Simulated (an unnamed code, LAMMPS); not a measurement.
# A ladder of settings on amorphous Cd13Zn17Se30 (60 atoms), part 2 of 2

One fixed geometry of amorphous Cd13Zn17Se30 (60 atoms) is solved on a ladder of settings. A setting counts as converged where the r.m.s. difference of forces stays under 1 % of the r.m.s. force.

unnamed code; Kohn-Sham DFT, PBE, PAW (set soft_2, large core), plane waves.

The cell: 13 Cd, 17 Zn and 30 Se. The quench rate of 5 K/ps far exceeds what a furnace or splat quench reaches. The network of bonds at the start is that of the classical potential that made the cell. Sampling is at Γ alone, for a cell whose shortest periodic width is 12 Å.

So far. Step 9 (Own harder PAW set (660 eV)): Forces differ from the reference by 1.2 meV/Å r.m.s., 0.28 % of their size. Step 10 (With scf.occupations.width = 0.1): Forces differ from the reference by 32 meV/Å r.m.s., 7.8 % of their size, far over a tolerance of 1 %; the energy by -5.1 meV/atom and the pressure by +0.027 GPa.

**12. What the reference run shows (continued)**

Electrostatic potential energy in the bc plane at fractional x = 0.194, with atoms of Cd and Zn and Se within 0.2 Å of it. With pseudopotentials it is smooth inside the atoms' cores, unlike the true potential.

Ten even steps from '0' (-49 eV) to '9' (10 eV), each cell a mean:
```
556888889999999988999999999999997
446899999999999988899999999988887
778999999988999876789999998655788
999999999644689987889888998534689
999999998300389999987312788756799
999999998522589999983000389988999
999999999888899999985000589999999
999999999999999999998756899999999
999999999999999999999999888899999
999988999999999999999997655689999
998655789999999999999986433579999
986434579999987778999986544579999
986444579999865456899998766789999
998666789999854345898888999999999
998888999999875556886336899999999
864479999999998788984004899999999
500028999999999999997557999999999
500017988889999999999989999999999
853368853358999999999876789999999
998999731147999999998632368999999
999999853358998644688521258999999
999999987789996000178754579999999
999998899999996000079988899999999
888987789999998533689999999999999
```
Columns run along b (11.7 Å; values clipped at the 3rd and 97th percentile), rows up along c (11.7 Å). Atoms in or near the plane, at fractional coordinates: Cd at (0.78, 0.54), Cd at (0.14, 0.49), Zn at (0.70, 0.15), Zn at (0.26, 0.18), Se at (0.08, 0.28), Se at (0.67, 0.75), Se at (0.50, 0.07).

Mean Bader charges: Cd +0.68, Se -0.69, Zn +0.70 e. Within 0.4 eV of the Fermi level the largest share is Se p (81 % of the projected weight).

**13. Structure statistics**

These statistics describe the geometry on which the runs were made.

Density 5.07 g/cm³, 26.97 Å³ an atom.

g(r), total and by pair (bins of 0.2 Å):

| r (Å) | total | Se-Se | Se-Zn | Se-Cd | Zn-Zn | Zn-Cd | Cd-Cd |
| --- | --- | --- | --- | --- | --- | --- | --- |
| 2.30 | 0.19 | 0.00 | 0.67 | 0.00 | 0.00 | 0.00 | 0.00 |
| 2.50 | 3.02 | 0.00 | 9.47 | 1.31 | 0.72 | 0.00 | 0.00 |
| 2.70 | 2.17 | 0.00 | 2.13 | 7.02 | 0.00 | 0.39 | 0.00 |
| 2.90 | 0.56 | 0.16 | 0.00 | 2.42 | 0.00 | 0.00 | 0.00 |
| 3.10 | 0.22 | 0.44 | 0.26 | 0.00 | 0.00 | 0.00 | 0.81 |
| 3.30 | 0.17 | 0.40 | 0.24 | 0.00 | 0.00 | 0.00 | 0.00 |
| 3.50 | 0.35 | 0.35 | 0.00 | 0.40 | 0.71 | 0.50 | 1.21 |
| 3.70 | 0.52 | 0.73 | 0.18 | 0.36 | 1.93 | 0.44 | 0.00 |
| 3.90 | 1.50 | 2.44 | 0.17 | 0.64 | 3.21 | 2.50 | 3.02 |
| 4.10 | 1.90 | 3.33 | 1.13 | 0.39 | 3.76 | 2.24 | 1.83 |
| 4.30 | 1.75 | 2.10 | 0.96 | 1.44 | 2.40 | 2.51 | 2.90 |
| 4.50 | 1.44 | 1.94 | 1.19 | 0.98 | 0.87 | 1.59 | 3.05 |
| 4.70 | 1.11 | 1.10 | 1.25 | 1.04 | 1.02 | 1.06 | 1.05 |
| 4.90 | 1.00 | 0.78 | 1.31 | 1.11 | 0.38 | 0.84 | 1.28 |
| 5.10 | 0.88 | 0.60 | 1.21 | 0.89 | 0.17 | 1.26 | 0.60 |
| 5.30 | 0.65 | 0.41 | 0.72 | 1.00 | 0.63 | 0.52 | 0.26 |
| 5.50 | 0.65 | 0.43 | 0.88 | 0.77 | 0.14 | 0.58 | 1.01 |
| 5.70 | 0.73 | 0.57 | 0.97 | 0.81 | 0.69 | 0.54 | 0.23 |

Bonds by pair of elements; cutoffs follow the first minimum of g(r), held within bounds set by covalent radii, and pairs that aren't listed don't count as bonded:

| pair A-B | cutoff (Å) | bonds | mean length (Å) | spread (Å) | shortest (Å) | B about A | A about B |
| --- | --- | --- | --- | --- | --- | --- | --- |
| Se-Zn | 2.98 | 62 | 2.53 | 0.083 | 2.38 | 2.07 | 3.65 |
| Se-Cd | 3.23 | 48 | 2.72 | 0.105 | 2.49 | 1.6 | 3.69 |

How many atoms have how many bonded neighbours:

| element | mean | 2 | 3 | 4 |
| --- | --- | --- | --- | --- |
| Cd | 3.69 | 1 | 2 | 10 |
| Se | 3.67 | 0 | 10 | 20 |
| Zn | 3.65 | 1 | 4 | 12 |

Rings of the network by King's shortest-path rule, up to 12 atoms, one path for each pair of neighbours; H, halogens, alkali and alkaline-earth atoms are left out, and the last column divides by all other atoms, bonded or not:

| ring size (atoms) | rings | per network atom |
| --- | --- | --- |
| 6 | 64 | 1.07 |
| 8 | 37 | 0.617 |
| 10 | 5 | 0.083 |

First main peaks of g(r), for some of the pairs, lie near 4.1 Å (Se-Se), 2.5 Å (Se-Zn), 2.7 Å (Se-Cd) and 4.0 Å (Zn-Zn). With the cutoffs above, 77 % of Cd atoms have 4, 67 % of Se atoms have 4 and 71 % of Zn atoms have 4 bonded neighbours. Rings of 6 atoms are the most common (60 % of those counted); sizes run from 6 to 10.

Local excerpt of 14 atoms (numbers count through the whole input) about Zn15, which has 3 bonded neighbours where the commonest count for Zn is 4; x, y, z are measured from there.

| atom | x | y | z | distance (Å) | bonds | Fx | Fy | Fz (eV/Å) |
| --- | --- | --- | --- | --- | --- | --- | --- | --- |
| Zn15 | 0.00 | 0.00 | 0.00 | 0.00 | 3 | -0.34 | -0.36 | -0.36 |
| Se32 | -0.14 | -1.31 | 2.07 | 2.45 | 4 | 0.08 | -0.49 | -0.11 |
| Se42 | -2.03 | 1.48 | -0.13 | 2.52 | 4 | 0.13 | 0.23 | -0.35 |
| Se43 | 0.22 | -1.91 | -1.83 | 2.65 | 4 | 0.19 | 0.14 | -0.01 |
| Cd6 | 2.32 | 1.25 | 0.78 | 2.75 | 3 | 0.19 | 0.61 | 0.24 |
| Zn29 | -0.42 | -0.22 | -3.67 | 3.70 | 4 | -0.15 | 0.04 | 0.01 |
| Zn19 | -3.61 | -0.07 | -1.19 | 3.80 | 4 | 0.00 | -0.07 | -0.54 |
| Zn26 | -0.17 | 0.18 | 3.92 | 3.93 | 4 | -0.37 | 1.24 | 0.27 |
| Se52 | 0.99 | 2.46 | 3.02 | 4.02 | 4 | -0.28 | -0.84 | -0.15 |
| Se44 | 3.82 | -1.02 | 1.27 | 4.16 | 4 | -0.23 | -0.33 | 0.01 |
| Cd13 | 2.07 | -2.82 | 2.28 | 4.17 | 4 | 0.26 | -0.35 | -0.14 |
| Cd5 | -2.49 | -2.59 | 2.23 | 4.23 | 3 | -0.17 | 0.29 | -0.17 |
| Zn22 | -2.97 | 2.27 | 2.11 | 4.29 | 4 | 0.21 | -0.12 | 0.36 |
| Se51 | -3.59 | -2.44 | -0.21 | 4.35 | 4 | 0.04 | -0.23 | 0.37 |

The column of bonds counts only the pairs Se-Zn within 2.98 Å, Se-Cd within 3.23 Å; other neighbours, such as metal atoms beside each other in a compound, aren't counted, and periodic images can show an atom twice.

**14. What came out**

```
free energy per atom        : -4018.3327 eV/atom
pressure                    : -0.2477 GPa
r.m.s. force component      : 0.4144 eV/Å
wall time of the 8 DFT runs : 7.2 min
```

Tightening the reference moves its forces by 0.11 % with a cutoff of 600 eV, within the tolerance. No finished run tests a denser k-mesh on its own, so convergence there is open, and in a cell without a clear gap sampling can be the largest error. Of the other numerical variants, cutoff 250 eV (4.9 %) and scf.occupations.width = 0.1 (7.8 %) lie over 1 %. Among the changes of functional, dispersion, potentials or spin set against this reference that can be judged, functional revPBE moves the forces most, by 21 meV/Å r.m.s. (5.0 %). Left aside here: functional r2SCAN (small core, 500 eV) (76 meV/Å).

Counting bands leaves a spacing of only 0.080 eV (at Γ alone), which the smearing bridges: 2 levels are partly filled by over 2 %, so a gap, if any, is small at this level. With the cutoffs above, 77 % of Cd atoms have 4, 67 % of Se atoms have 4 and 71 % of Zn atoms have 4 bonded neighbours.

Caveats: The force components of 0.41 eV/Å r.m.s. reflect the temperature of the frame as well as the gap between the generating potential and DFT. The pressure of a single frame lacks the kinetic term.

Measured cost of this study's runs, whether or not they are used above (Zn17Cd13Se30, 60 atoms), on shared hosts:

| program | run | level | k-mesh | cutoff | hardware | runs | wall time |
| --- | --- | --- | --- | --- | --- | --- | --- |
| unnamed code | SCF and DOS | PBE | 1×1×1 | 420 eV | 4 threads of Intel Xeon Platinum 8488C (Sapphire Rapids) | 2 | 19 s to 2.9 min each |
| unnamed code | SCF and DOS | revPBE | 1×1×1 | 420 eV | 4 threads of Intel Xeon Platinum 8488C (Sapphire Rapids) | 1 | 23 s |
| unnamed code | SCF and DOS (altered settings) | PBE | 1×1×1 | 250 eV | 4 threads of Intel Xeon Platinum 8488C (Sapphire Rapids) | 1 | 12 s |
| unnamed code | SCF and DOS | PBE+D3(BJ) | 1×1×1 | 420 eV | 4 threads of Intel Xeon Platinum 8488C (Sapphire Rapids) | 1 | 22 s |
| unnamed code | SCF and DOS | r2SCAN | 1×1×1 | 500 eV | 4 threads of Intel Xeon Platinum 8488C (Sapphire Rapids) | 1 | 68 s |
| unnamed code | SCF and DOS | PBE | 1×1×1 | 600 eV | 4 threads of Intel Xeon Platinum 8488C (Sapphire Rapids) | 1 | 35 s |
| unnamed code | SCF and DOS | PBE | 1×1×1 | 660 eV | 4 threads of Intel Xeon Platinum 8488C (Sapphire Rapids) | 1 | 79 s |

[Logs are printed without paths, hosts, clocks, repeated set-up lines and the standing remarks that a program may print on its own settings, such as how far it seeks lower states.]

[Hosts, paths, dates, database ids (printed as entryN), source tags and the programs' standing remarks are cut or masked in the printed files.]
